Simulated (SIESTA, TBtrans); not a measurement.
# 19 atomic layers of Si(001) between NiSi2(001) leads (relaxed at zero bias, lead layers held): electron transport, part 3 of 3

Aim: how much does the transmission of 19 atomic layers of Si(001) between NiSi2(001) leads (relaxed at zero bias, lead layers held) hang on the level of theory, and what does each level cost? The current runs along the third cell vector; the first and last atoms are layers of the leads.

SIESTA 5.4.2 and TBtrans 5.4.2; PBE, numerical atomic orbitals (DZP), PseudoDojo norm-conserving files converted to PSML; other levels are named step by step (the session's first sound run).

So far, conductance (G₀): step 5 (transmission at zero bias, case PBE, DZP, periodic) 6.7e-4. Also open channels of the lead: step 5 0.828.

**6. Self-consistent junction, 0 V, case basis SZP**

This step: PBE, numerical atomic orbitals (SZP), PseudoDojo norm-conserving files converted to PSML; periodic run of the junction (SIESTA 5.4.2).

Changed here: basis SZP. A smaller basis is cheaper as a rule and a larger one more complete; the conductance shows what that is worth. The electrode was run again at this level first.

DEV.fdf reads:

```
SystemLabel DEV
NumberOfAtoms 57
NumberOfSpecies 2
%block ChemicalSpeciesLabel
  1 28 Ni
  2 14 Si
%endblock ChemicalSpeciesLabel
LatticeConstant 1.0 Ang
%block LatticeVectors
  3.846661 0.000000 0.000000
  0.000000 3.846661 0.000000
  0.000000 0.000000 60.296500
%endblock LatticeVectors
AtomicCoordinatesFormat Ang
%block AtomicCoordinatesAndAtomicSpecies
  0.000000 0.000000 0.680000 1
  1.923330 0.000000 2.040000 2
  0.000000 1.923330 2.040000 2
  1.923330 1.923330 3.400000 1
  1.923330 0.000000 4.760000 2
  0.000000 1.923330 4.760000 2
  0.000000 0.000000 6.120000 1
  1.923330 0.000000 7.480000 2
  0.000000 1.923330 7.480000 2
  1.923330 1.923330 8.840000 1
  1.923330 0.000000 10.200000 2
  0.000000 1.923330 10.200000 2
  -0.000000 -0.000000 11.560933 1
  1.923330 -0.000000 12.917196 2
  -0.000000 1.923330 12.916244 2
  1.923330 1.923330 14.278093 1
  1.923330 -0.000000 15.540229 2
  -0.000000 1.923330 15.706813 2
  -0.000000 -0.000000 17.103860 2
  1.923330 -0.000000 18.502427 2
  1.923330 1.923330 19.859418 2
  -0.000000 1.923330 21.226801 2
  -0.000000 -0.000000 22.597195 2
  1.923330 -0.000000 23.970616 2
  1.923330 1.923330 25.343907 2
  -0.000000 1.923330 26.719603 2
  -0.000000 -0.000000 28.093926 2
  1.923330 -0.000000 29.468226 2
  1.923330 1.923330 30.842529 2
  -0.000000 1.923330 32.216872 2
  -0.000000 -0.000000 33.592542 2
  1.923330 -0.000000 34.965830 2
  1.923330 1.923330 36.339261 2
  -0.000000 1.923330 37.709651 2
  -0.000000 -0.000000 39.077064 2
  1.923330 -0.000000 40.434083 2
  1.923330 1.923330 41.832704 2
  1.923330 -0.000000 43.396597 2
  -0.000000 1.923330 43.229908 2
  -0.000000 -0.000000 44.659986 1
  1.923330 -0.000000 46.018695 2
  -0.000000 1.923330 46.020036 2
  1.923330 1.923330 47.373636 1
  1.923330 -0.000000 48.729371 2
  -0.000000 1.923330 48.735783 2
  0.000000 0.000000 50.096500 1
  1.923330 0.000000 51.456500 2
  0.000000 1.923330 51.456500 2
  1.923330 1.923330 52.816500 1
  1.923330 0.000000 54.176500 2
  0.000000 1.923330 54.176500 2
  0.000000 0.000000 55.536500 1
  1.923330 0.000000 56.896500 2
  0.000000 1.923330 56.896500 2
  1.923330 1.923330 58.256500 1
  1.923330 0.000000 59.616500 2
  0.000000 1.923330 59.616500 2
%endblock AtomicCoordinatesAndAtomicSpecies
XC.Functional GGA
XC.Authors PBE
PAO.BasisSize SZP
PAO.EnergyShift 0.01 Ry
PAO.SplitNorm 0.15
Mesh.Cutoff 300 Ry
ElectronicTemperature 300 K
Spin non-polarized
MaxSCFIterations 200
SCF.MustConverge true
SCF.DM.Tolerance 0.0001
SCF.H.Tolerance 0.001 eV
SCF.Mixer.Method Pulay
SCF.Mixer.Weight 0.05
SCF.Mixer.History 10
WriteMullikenPop 1
%block kgrid.MonkhorstPack
  6 0 0 0.0
  0 6 0 0.0
  0 0 2 0.0
%endblock kgrid.MonkhorstPack
%block TS.Elecs
  Left
  Right
%endblock TS.Elecs
%block TS.Elec.Left
  HS ELEC.TSHS
  DM-init bulk
  chemical-potential Left
  semi-inf-direction -A3
  electrode-position 1
  bulk true
  Eta 0.0001 eV
  Out-of-core true
  tbt.Out-of-core false
%endblock TS.Elec.Left
%block TS.Elec.Right
  HS ELEC.TSHS
  DM-init bulk
  chemical-potential Right
  semi-inf-direction +A3
  electrode-position end -1
  bulk true
  Eta 0.0001 eV
  Out-of-core true
  tbt.Out-of-core false
%endblock TS.Elec.Right
%block TS.ChemPots
  Left
  Right
%endblock TS.ChemPots
%block TS.ChemPot.Left
  mu V/2
  contour.eq
    begin
      C-Left
      T-Left
    end
%endblock TS.ChemPot.Left
%block TS.Contour.C-Left
  part circle
  from -130.0 eV + V/2 to -10 kT + V/2
  points 40
  method g-legendre
%endblock TS.Contour.C-Left
%block TS.Contour.T-Left
  part tail
  from prev to inf
  points 10
  method g-fermi
%endblock TS.Contour.T-Left
%block TS.ChemPot.Right
  mu -V/2
  contour.eq
    begin
      C-Right
      T-Right
    end
%endblock TS.ChemPot.Right
%block TS.Contour.C-Right
  part circle
  from -130.0 eV - V/2 to -10 kT - V/2
  points 40
  method g-legendre
%endblock TS.Contour.C-Right
%block TS.Contour.T-Right
  part tail
  from prev to inf
  points 10
  method g-fermi
%endblock TS.Contour.T-Right
TS.Elecs.Neglect.Principal true
TS.Contours.Eq.Pole 2.5 eV
%block TS.Contours.nEq
  neq
%endblock TS.Contours.nEq
%block TS.Contour.nEq.neq
  part line
  from -|V|/2 - 5 kT to |V|/2 + 5 kT
  delta 0.02 eV
  method mid-rule
%endblock TS.Contour.nEq.neq
SaveElectrostaticPotential true
DM.UseSaveDM true
SolutionMethod diagon
TS.HS.Save true
```

The run is started by

```console
> OMP_NUM_THREADS=1 mpirun -n 4 siesta DEV.fdf > szp.scf0.out
```

The log of the run:

```text
[...]
initatomlists: Number of atoms, orbitals, and projectors:     57   561  1026
siesta: k-grid: Number of k-points = 46
Attempting to read DM from file... Failed...
InitMesh: MESH = 48 x 48 x 640 = 1474560
[...]
iscf     Eharris(eV)        E_KS(eV)     FreeEng(eV)     dDmax    Ef(eV) dHmax(eV)
[...]
scf:   29   -59943.262151   -59943.262151   -59943.301207  0.000022 -3.889018  0.003294
   scf:   30   -59943.262156   -59943.262154   -59943.301209  0.000036 -3.889138  0.001357
   scf:   31   -59943.262154   -59943.262154   -59943.301209  0.000020 -3.889142  0.001151
   scf:   32   -59943.262154   -59943.262154   -59943.301209  0.000018 -3.889165  0.000574
[...]
SCF Convergence by DM+H criterion
max |DM_out - DM_in|         :     0.0000181758
max |H_out - H_in|      (eV) :     0.0005741470
SCF cycle converged after 32 iterations
siesta:         Total =  -59943.262154
siesta:         Fermi =      -3.889165
Job completed
```

Elapsed: 7.9 min, on 4 MPI ranks of Arm Neoverse V2, shared host; peak memory 1.7 GiB.

Numbers from this step:

```
free energy  : -59943.3012 eV
Fermi energy : -3.889 eV
orbitals     : 561
lead step    : 0.004757 eV
```

Counted from each run's Fermi level, the end layer's on-site energies lie 0.0048 eV from those of the bulk electrode, a small step on average. The largest force on an atom between the electrode layers is 1.2 eV/Å.

**7. Transmission at zero bias, case basis SZP**

This step: PBE, numerical atomic orbitals (SZP), PseudoDojo norm-conserving files converted to PSML; Hamiltonian of the periodic cell between leads' self-energies (TBtrans 5.4.2).

TBT.fdf reads:

```
TS.Voltage 0 eV
TBT.HS DEV.TSHS
%block TBT.k
  8 0 0 0.0
  0 8 0 0.0
  0 0 1 0.0
%endblock TBT.k
%block TBT.Contour.line
  from -1.02 eV to 1.02 eV
  delta 0.04 eV
  method mid-rule
%endblock TBT.Contour.line
TBT.T.Bulk true
TBT.DOS.Gf true
TBT.T.Eig 3
TBT.Elecs.Eta 0.0001 eV
%include DEV.fdf
```

The run is started by

```console
> OMP_NUM_THREADS=1 mpirun -n 4 tbtrans TBT.fdf > szp.tbt0.out
```

The log of the run:

```text
[set-up: chosen lines alone; mixer, timer, moment and ruler lines and repeats of a warning are left out throughout]
                           *  WELCOME TO TBtrans  *
reinit: Reading from file TBT.fdf
reinit: System Label: DEV
tbt: Number of transport k-points = 34
tbt: Electronic temperature (reference)             =  300.0000 K
tbt: No applied bias
tbt:           >> Electrodes <<
tbt: >> Left
tbt:   Chemical shift                               =    0.000000 eV
tbt:   Electronic temperature                       =  300.000000 K
[...]
tbt:   Chemical shift                               =    0.000000 eV
tbt:   Electronic temperature                       =  300.000000 K
tbt:   Electrode self-energy imaginary Eta          =  0.1000E-03 eV
ts:              >> TBtrans contour <<
 Left principal cell is perfect!
 Right principal cell is perfect!
Region (33): [A]-device
  [ 13 -- 45 ]
  [ 1 -- 12 ]
  [ 13 -- 19 ]
  [ 46 -- 57 ]
Region (5): [TRI] device region
tbt: [memory] sum of electrode and sparse: 19.690 MB
tbt: Estimated file size of DEV.TBT.nc: 3.759 MB
[...]
Currents (ensure entire Fermi function window):
Left -> Right, V [V] / I [A]:  0.00000     V /  0.00000     A
Left -> Right, V [V] / P [W]:  0.00000     V /  0.00000     W
```

Elapsed: 63 s, on 4 MPI ranks; peak memory 0.26 GiB.

Numbers from this step:

```yaml
transmission_at_the_fermi_level: 3.17e-4
open_channels_of_the_lead: 0.8275
conductance: 3.04e-4 G₀
conductance_per_area: 1.59e11 S/m²
```

One spin. Table of transmission by energy, zero at the Fermi level:

```csv
energy (eV),transmission
-1.000,0.215
-0.960,0.199
-0.880,0.128
-0.840,0.0897
-0.800,0.0884
-0.720,0.0583
-0.680,0.0717
-0.640,0.0920
-0.560,0.0348
-0.520,0.0158
-0.440,0.00397
-0.400,0.00214
-0.360,0.00134
-0.280,5.4e-4
-0.240,3.5e-4
-0.200,2.3e-4
-0.120,2.1e-4
-0.080,1.9e-4
-0.040,2.0e-4
0.000,3.2e-4
0.040,3.8e-4
0.080,5.0e-4
0.120,3.0e-4
0.200,0.00103
0.240,0.00189
0.280,0.00423
0.360,0.0502
0.400,0.0569
0.440,0.0493
0.520,0.0734
0.560,0.0754
0.640,0.0844
0.680,0.128
0.720,0.116
0.800,0.0980
0.840,0.136
0.880,0.188
0.960,0.153
1.000,0.150
```

The conductance is 3.0e-4 G0, 0.46 times that of the case PBE, DZP, periodic. The largest eigenchannels at the Fermi level pass 2.8e-4 and 3.5e-5 (means over the transverse mesh). Per area that is a resistance of 6.28 Ω µm².

**8. The ladder of levels**

This step: transmission of one junction over levels of basis, functional and code, with cost (SIESTA post-processed).

The levels are set side by side. They share one geometry, unless a row names other leads, so they differ by the settings that each row names.

Times from shared hosts. Ladder, by row:

```csv
level,program,"T at E_F, sum over listed spins",conductance (G0),r.m.s. of T(E) from the first row,"core-minutes, all zero-bias steps"
"PBE, DZP, periodic",TBtrans,5.98e-4,6.67e-4,0,82.59
basis SZP,TBtrans,3.17e-4,3.04e-4,0.02763,37.22
```

1e-10 stands for smaller values and for energies where a level's lead has no channel. Transmission against energy, zero at the Fermi level:

```csv
energy (eV),"PBE, DZP, periodic",basis SZP
-1.000,0.253,0.215
-0.920,0.188,0.155
-0.880,0.169,0.128
-0.800,0.101,0.0884
-0.720,0.108,0.0583
-0.640,0.0703,0.0920
-0.600,0.0890,0.0657
-0.560,0.0951,0.0348
-0.520,0.0600,0.0158
-0.440,0.0145,0.00397
-0.360,0.00381,0.00134
-0.320,0.00232,8.6e-4
-0.240,9.1e-4,3.5e-4
-0.160,4.4e-4,2.6e-4
-0.120,4.8e-4,2.1e-4
-0.040,4.2e-4,2.0e-4
0.000,6.0e-4,3.2e-4
0.040,0.00114,3.8e-4
0.120,6.2e-4,3.0e-4
0.160,0.00187,5.0e-4
0.240,0.0107,0.00189
0.320,0.0671,0.0132
0.360,0.0503,0.0502
0.440,0.0564,0.0493
0.520,0.0918,0.0734
0.600,0.121,0.0715
0.640,0.160,0.0844
0.720,0.0965,0.116
0.800,0.152,0.0980
0.880,0.215,0.188
0.920,0.153,0.163
1.000,0.177,0.150
```

**9. Outcome**

| Property | Result |
| --- | --- |
| conductance, PBE, DZP, periodic | 6.7e-4 G₀ |
| conductance, basis SZP | 3.0e-4 G₀ |
| largest force component left on a free atom in the relaxation shown, at its settings | 0.0792 eV/Å |

The conductance is 6.7e-4 G0 by PBE, DZP, periodic and spans 3.0e-4 (basis SZP) to 6.7e-4 G0 (PBE, DZP, periodic) over the 2 levels of the ladder counted here; side tests aren't counted. So the choice decides the result. In the case PBE, DZP, periodic the junction passes 0.072 % of what the lead's channels allow, which is tunnelling. Among rungs that give a conductance the cost spans 37 to 83 core-minutes on shared hosts, where costs within about 30 % count as alike and the number of cycles enters too; no other level comes within 10 % of the conductance by PBE, DZP, periodic. In the case PBE, DZP, periodic T(E) doesn't run one way near the Fermi level; it lies from 4.2e-4 to 0.0011 within 0.08 eV. The transverse mesh and the energy step were not refined, so the conductance is not shown to be converged. The barrier is strained to the lead's lattice, with one termination and registry; semilocal functionals give it too small a gap. Of the session's 8 records, 1 is not shown: repeated electrode runs and relaxations, cycles of the same form as earlier ones, some side tests of settings, or summaries that rest on unsound runs.

[Logs are printed without paths, hosts, clocks, repeated set-up lines and the standing remarks that a program may print on its own settings, such as how far it seeks lower states.]

[Hosts, paths, dates, database ids (printed as entryN), source tags and the programs' standing remarks are cut or masked in the printed files.]

[The hand estimate by Mott's formula is printed only where it lies within 25 % of the full integral.]
